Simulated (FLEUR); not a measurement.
## Re/1 ML Fe on Re(0001), fcc site, 2 substrate layers: which magnetic order is lowest

Wanted: the moments of Re/1 ML Fe on Re(0001), fcc site, 2 substrate layers and the energy of each order that was tried.

Program: FLEUR MaX-R8.1. Level of theory: LDA (VWN); all-electron FLAPW film, Dirac cores, scalar-relativistic bands. Results are calculated unless marked as measured.

### 1. Starting point

The cell holds 4 atoms: 3 Re and 1 Fe. Its edges and angles: a = 2.761 Å, b = 2.761 Å, c = 20.439 Å, α = 90.0°, β = 90.0°, γ = 120.0°. Pseudomorphic film on a typed substrate lattice, hard-sphere layer spacings, unrelaxed. Vacuum lies along c.

The settings of this session are cheaper than careful work needs (see the inputs), so it shows what such settings give, not the properties of the crystal.

### 2. Run 1 (ferro +)

The parallel start comes first: it shows whether parallel moments hold.

inpgen writes inp.xml from crystal.txt; cutoffs, mixing, functional, smearing and local orbitals are then set in the file. The k list default-1 (kpts.xml, not shown) is a Γ-centred 6×6×1 mesh; where the ranks do not divide the number of points, some are split in two of half the weight.

Input file inp.xml:

```
<?xml version="1.0" encoding="UTF-8" standalone="no"?>
<fleurInput fleurInputVersion="0.39">
   <comment>
      FeRe3
   </comment>
   <calculationSetup>
      <cutoffs Kmax="3.6" Gmax="10.8" GmaxXC="10.8" numbands="0"/>
      <scfLoop itmax="120" minDistance="0.00002" maxIterBroyd="15" imix="Anderson" alpha="0.03" precondParam="0.0" spinf="2.0" sdNocoIR="T"/>
      <coreElectrons ctail="T" frcor="F" kcrel="0" coretail_lmax="0"/>
      <xcFunctional name="vwn" relativisticCorrections="F"/>
      <magnetism jspins="2"/>
      <soc l_soc="F" theta="0.0" phi="0.0" spav="F"/>
      <expertModes spex="0" secvar="F"/>
      <geometryOptimization l_f="F" forcealpha="1.0" forcemix="BFGS" epsdisp="0.00001" epsforce="0.00001"/>
      <ldaU l_linMix="F" mixParam="0.05" spinf="1.0"/>
   </calculationSetup>
   <cell>
      <bzIntegration valenceElectrons="61.0" mode="gauss" fermiSmearingEnergy="0.00183747">
         <kPointListSelection listName="default-1"/>
         <xi:include xmlns:xi="http://www.w3.org/2001/XInclude" href="kpts.xml"> </xi:include>
      </bzIntegration>
      <xi:include xmlns:xi="http://www.w3.org/2001/XInclude" href="sym.xml"> </xi:include>
      <filmLattice scale="1.0" dVac="17.71" dTilda="20.21">
         <bravaisMatrixFilm>
            <row-1>    5.2171559559627658    -0.0000000165162063</row-1>
            <row-2>   -2.6085779636761557     4.5181896016222423</row-2>
         </bravaisMatrixFilm>
         <vacuumEnergyParameters vacuum="1" spinUp="-.25" spinDown="-.25"/>
         <vacuumEnergyParameters vacuum="2" spinUp="-.25" spinDown="-.25"/>
      </filmLattice>
   </cell>
   <atomSpecies>
      <species name="Rhenium (Re)" element="Re" atomicNumber="75">
         <mtSphere radius="2.37" gridPoints="783" logIncrement="0.017"/>
         <atomicCutoffs lmax="8" lnonsphr="6"/>
         <electronConfig flipSpins="F">
            <coreConfig>(1s1/2) (2s1/2) (2p1/2) (2p3/2) (3s1/2) (3p1/2) (3p3/2) (4s1/2) (3d3/2) (3d5/2) (4p1/2) (4p3/2) (4d3/2) (4d5/2) (4f5/2) (4f7/2)</coreConfig>
            <valenceConfig>(5s1/2) (5p1/2) (5p3/2) (6s1/2) (5d3/2) (5d5/2)</valenceConfig>
            <stateOccupation state="(5d3/2)" spinUp="1.000000" spinDown="1.000000"/>
            <stateOccupation state="(5d5/2)" spinUp="1.500000" spinDown="1.500000"/>
         </electronConfig>
         <energyParameters s="6" p="6" d="5" f="5"/>
         <lo type="SCLO" l="0" n="5" eDeriv="0"/>
         <lo type="SCLO" l="1" n="5" eDeriv="0"/>
      </species>
      <species name="Iron (Fe) 2.800" element="Fe" atomicNumber="26">
         <mtSphere radius="2.37" gridPoints="783" logIncrement="0.016"/>
         <atomicCutoffs lmax="8" lnonsphr="6"/>
         <electronConfig flipSpins="F">
            <coreConfig>(1s1/2) (2s1/2) (2p1/2) (2p3/2)</coreConfig>
            <valenceConfig>(3s1/2) (3p1/2) (3p3/2) (4s1/2) (3d3/2) (3d5/2)</valenceConfig>
            <stateOccupation state="(3d3/2)" spinUp="1.4" spinDown="1.0"/>
            <stateOccupation state="(3d5/2)" spinUp="3.0" spinDown="0.6"/>
         </electronConfig>
         <energyParameters s="4" p="4" d="3" f="4"/>
         <lo type="SCLO" l="0" n="3" eDeriv="0"/>
         <lo type="SCLO" l="1" n="3" eDeriv="0"/>
      </species>
   </atomSpecies>
   <atomGroups>
      <atomGroup species="Rhenium (Re)">
         <filmPos label="                   1">.0000000000 .0000000000 -6.0840633897</filmPos>
         <force calculate="T" relaxXYZ="TTT"/>
      </atomGroup>
      <atomGroup species="Rhenium (Re)">
         <filmPos label="                   2">-1.000/3.000 1.000/3.000 -1.8716956545</filmPos>
         <force calculate="T" relaxXYZ="TTT"/>
      </atomGroup>
      <atomGroup species="Iron (Fe) 2.800">
         <filmPos label="                   3">1.000/3.000 -1.000/3.000 2.1061838676</filmPos>
         <force calculate="T" relaxXYZ="TTT"/>
      </atomGroup>
      <atomGroup species="Rhenium (Re)">
         <filmPos label="                   4">.0000000000 .0000000000 6.0840633897</filmPos>
         <force calculate="T" relaxXYZ="TTT"/>
      </atomGroup>
   </atomGroups>
   <output dos="F" band="F" slice="F">
      <bandDOS minEnergy="-.5*Htr" maxEnergy="0.5*Htr" sigma="0.015" storeEVData="T"/>
      <plotting iplot="0" polar="F">
         <plot TwoD="T" vec1="  1.0  0.0  0.0" vec2="  0.0  1.0  0.0" vec3="  0.0  0.0  1.0" zero="  0.0  0.0 -0.5" file="plot"/>
      </plotting>
      <moessbauerParams electricFieldGradient="F" isomerShift="F" coreHyperfine="F" valenceHyperfine="F"/>
   </output>
</fleurInput>
```

Input file crystal.txt:

```
FeRe3
&input film=T cartesian=F /
2.76080003766  -0.00000000874  0.00000000000
-1.38040001126  2.39092297175  0.00000000000
0.00000000000  0.00000000000  1.00000000000
1.8897261246
1.0 1.0 1.0

4
75 0.00000000000  0.00000000000  -6.08406338973
75 0.66666666667  0.33333333333  -1.87169565451
26 0.33333333333  0.66666666667  2.10618386761 : 2.800
75 0.00000000000  0.00000000000  6.08406338973

&kpt div1=6 div2=6 div3=1 gamma=T /
```

Command:

```console
> OMP_NUM_THREADS=1 inpgen -f crystal.txt > inpgen.log  # inp.xml is then edited as shown
> OMP_NUM_THREADS=4 fleur_MPI > fleur.log
```

What it wrote:

```text
Welcome to FLEUR        (www.flapw.de)
      MaX-Release 8.1          (www.max-centre.eu)

 ========== k-point set info ==========
 Selected k-point list: default-1
 k-point list type: mesh
 6 x 6 x 1
 Number of k points: 7

 ------------Calculation Setup---------------------------
 Number of MPI-tasks      :            1
 Number of PE/node        :            1
 Number of OMP-threads    :            4
 Most efficient MPI parallelization for:
           1           7
 Additional eigenvalue parallelization possible
 Number of basis functions:          411
 Approximate size of matrices (H+S) per k-point:         0.005 GB
 --------------------------------------------------------
 Iteration:     1   Distance:      27.18994008 me/bohr^3
 Iteration:     2   Distance:      16.49623258 me/bohr^3
 Iteration:     3   Distance:      14.89409199 me/bohr^3
 Iteration:     4   Distance:      13.08539665 me/bohr^3
 Iteration:     5   Distance:       9.63765093 me/bohr^3
 Iteration:     6   Distance:      10.57559022 me/bohr^3
 Iteration:     7   Distance:       6.57395163 me/bohr^3
 Iteration:     8   Distance:       6.67525506 me/bohr^3
 Iteration:     9   Distance:       5.11134854 me/bohr^3
 Iteration:    10   Distance:       4.96367033 me/bohr^3
[... 34 iterations left out ...]
 Iteration:    45   Distance:       0.00070997 me/bohr^3
 Iteration:    46   Distance:       0.00073357 me/bohr^3
 Iteration:    47   Distance:       0.00049575 me/bohr^3
 Iteration:    48   Distance:       0.00021936 me/bohr^3
 Iteration:    49   Distance:       0.00020823 me/bohr^3
 Iteration:    50   Distance:       0.00011731 me/bohr^3
 Iteration:    51   Distance:       0.00010376 me/bohr^3
 Iteration:    52   Distance:       0.00008080 me/bohr^3
 Iteration:    53   Distance:       0.00005015 me/bohr^3
 Iteration:    54   Distance:       0.00001756 me/bohr^3

 ********************************************************************
 Run finished successfully
 Stop message:
   all done
 ********************************************************************

--- out.xml (last complete iteration) ---
<iteration numberForCurrentRun="   54" overallNumber="   54">
         [... left out ...]
         <FermiEnergy value="-0.2130839983" units="Htr"/>
         <valenceDensity>
            <mtCharges spin="1">
               <mtCharge atomType="1" total="6.3682426" s="1.1928339" p="3.0903802" d="2.0614038" f="0.0188697"/>
               <mtCharge atomType="2" total="6.3909268" s="1.1916143" p="3.1145178" d="2.0546741" f="0.0239503"/>
               <mtCharge atomType="3" total="8.3169239" s="1.2066295" p="3.2188575" d="3.8700786" f="0.0165348"/>
               <mtCharge atomType="4" total="6.1728486" s="1.1940674" p="3.0825026" d="1.8767101" f="0.0156772"/>
            </mtCharges>
            <mtCharges spin="2">
               <mtCharge atomType="1" total="6.2481944" s="1.1947097" p="3.0925219" d="1.9385535" f="0.0181193"/>
               <mtCharge atomType="2" total="6.3331818" s="1.1921532" p="3.1208302" d="1.9924273" f="0.0221443"/>
               <mtCharge atomType="3" total="6.7750872" s="1.2057516" p="3.2233328" d="2.3255088" f="0.0155801"/>
               <mtCharge atomType="4" total="6.3778926" s="1.2000894" p="3.0904094" d="2.0667778" f="0.0167134"/>
            </mtCharges>
            <spinDependentCharge spin="1" total="31.2477415" interstitial="3.8121299" mtSpheres="27.2489419" vacuum1="0.0964423" vacuum2="0.0902274"/>
            <spinDependentCharge spin="2" total="29.7522595" interstitial="3.8438781" mtSpheres="25.7343561" vacuum1="0.0853946" vacuum2="0.0886307"/>
            <totalCharge value="61.0000009955"/>
         </valenceDensity>
         [... left out ...]
         <allElectronCharges>
            <spinDependentCharge spin="1" total="126.2477414" interstitial="3.8195455" mtSpheres="122.2414851" vacuum1="0.0964625" vacuum2="0.0902483"/>
            <spinDependentCharge spin="2" total="124.7522595" interstitial="3.8512982" mtSpheres="120.7268948" vacuum1="0.0854150" vacuum2="0.0886516"/>
            <totalCharge value="251.0000009305"/>
         </allElectronCharges>
         <magneticMomentsInMTSpheres units="muBohr">
            <globalMagMoment atomType="1" vec="0.00000   0.00000   0.12004"/>
            <localMagMoment atomType="1" vec="0.00000   0.00000   0.12004"/>
            <globalMagMoment atomType="2" vec="0.00000   0.00000   0.05774"/>
            <localMagMoment atomType="2" vec="0.00000   0.00000   0.05774"/>
            <globalMagMoment atomType="3" vec="0.00000   0.00000   1.54184"/>
            <localMagMoment atomType="3" vec="0.00000   0.00000   1.54184"/>
            <globalMagMoment atomType="4" vec="0.00000   0.00000  -0.20502"/>
            <localMagMoment atomType="4" vec="0.00000   0.00000  -0.20502"/>
         </magneticMomentsInMTSpheres>
         <moessbauerParams unitsHFF="kG" unitsIS="e/bohr^3" unitsEFG="Htr/bohr^2">
         </moessbauerParams>
         <totalEnergy value="   -51395.8035654867" units="Htr">
            <sumOfEigenvalues value="   -31595.8461165212">
               <coreElectrons value="-31517.1147237950"/>
               <valenceElectrons value="-78.7313927262"/>
            </sumOfEigenvalues>
            <densityCoulombPotentialIntegral value="-88200.8966064206"/>
            <densityEffectivePotentialIntegral value="-89560.1472496299"/>
            <chargeDenXCDenIntegral value="-1024.1506376934"/>
            <FockExchangeEnergyValence value="0.0000000000"/>
            <FockExchangeEnergyCore value="0.0000000000"/>
            <atomTypeDependentContributions atomType="1">
               <electronNucleiInteractionDifferentMTs value="20878.2688713168"/>
               <MadelungTerm value="-26.5107081827"/>
            </atomTypeDependentContributions>
            <atomTypeDependentContributions atomType="2">
               <electronNucleiInteractionDifferentMTs value="20880.3652130675"/>
               <MadelungTerm value="-24.3159759806"/>
            </atomTypeDependentContributions>
            <atomTypeDependentContributions atomType="3">
               <electronNucleiInteractionDifferentMTs value="1519.3587418633"/>
               <MadelungTerm value="-2.3366395818"/>
            </atomTypeDependentContributions>
            <atomTypeDependentContributions atomType="4">
               <electronNucleiInteractionDifferentMTs value="20876.9057428426"/>
               <MadelungTerm value="-27.4438648562"/>
            </atomTypeDependentContributions>
            <tkbTimesEntropy value="0.0000000000"/>
            <freeEnergy value="-51395.8035654867"/>
            <extrapolationTo0K value="-51395.8035654867"/>
         </totalEnergy>
         <densityConvergence units="me/bohr^3">
            <chargeDensity spin="1" distance="0.0000089752"/>
            <chargeDensity spin="2" distance="0.0000107476"/>
            <overallChargeDensity distance="0.0000175609"/>
            <spinDensity distance="0.0000091512"/>
         </densityConvergence>
      </iteration>
```

It took 70 s on 1 MPI rank of Intel Xeon 6975P-C (Granite Rapids), shared host; peak memory 0.17 GiB.

Spin moment in the muffin-tin sphere by atom:

```tsv
atom	spin moment in the muffin-tin sphere (μB)
Re1	0.12
Re2	0.06
Fe3	1.54
Re4	-0.20
```

Read from the output:

* free energy: -1398551.0622 eV
* program's band gap on this mesh (in a metal only a level spacing): 0 eV
* magnetization: 1.496 μB
* final state: ferromagnetic, with opposed induced moments

After 54 cycles the largest moment stands at 1.54 μB.

[end of part 1 of 3]

[Logs and program files are shortened in this print: banners, set-up blocks, solver, clock and traceback lines can be left out without a mark of their own.]

[Logs are printed without paths, hosts, clocks, repeated set-up lines and the standing remarks that a program may print on its own settings, such as how far it seeks lower states.]

[Hosts, paths, dates, database ids (printed as entryN), source tags and the programs' standing remarks are cut or masked in the printed files.]

[Where a cell is said to come from a database of computed structures, the database is the Materials Project.]
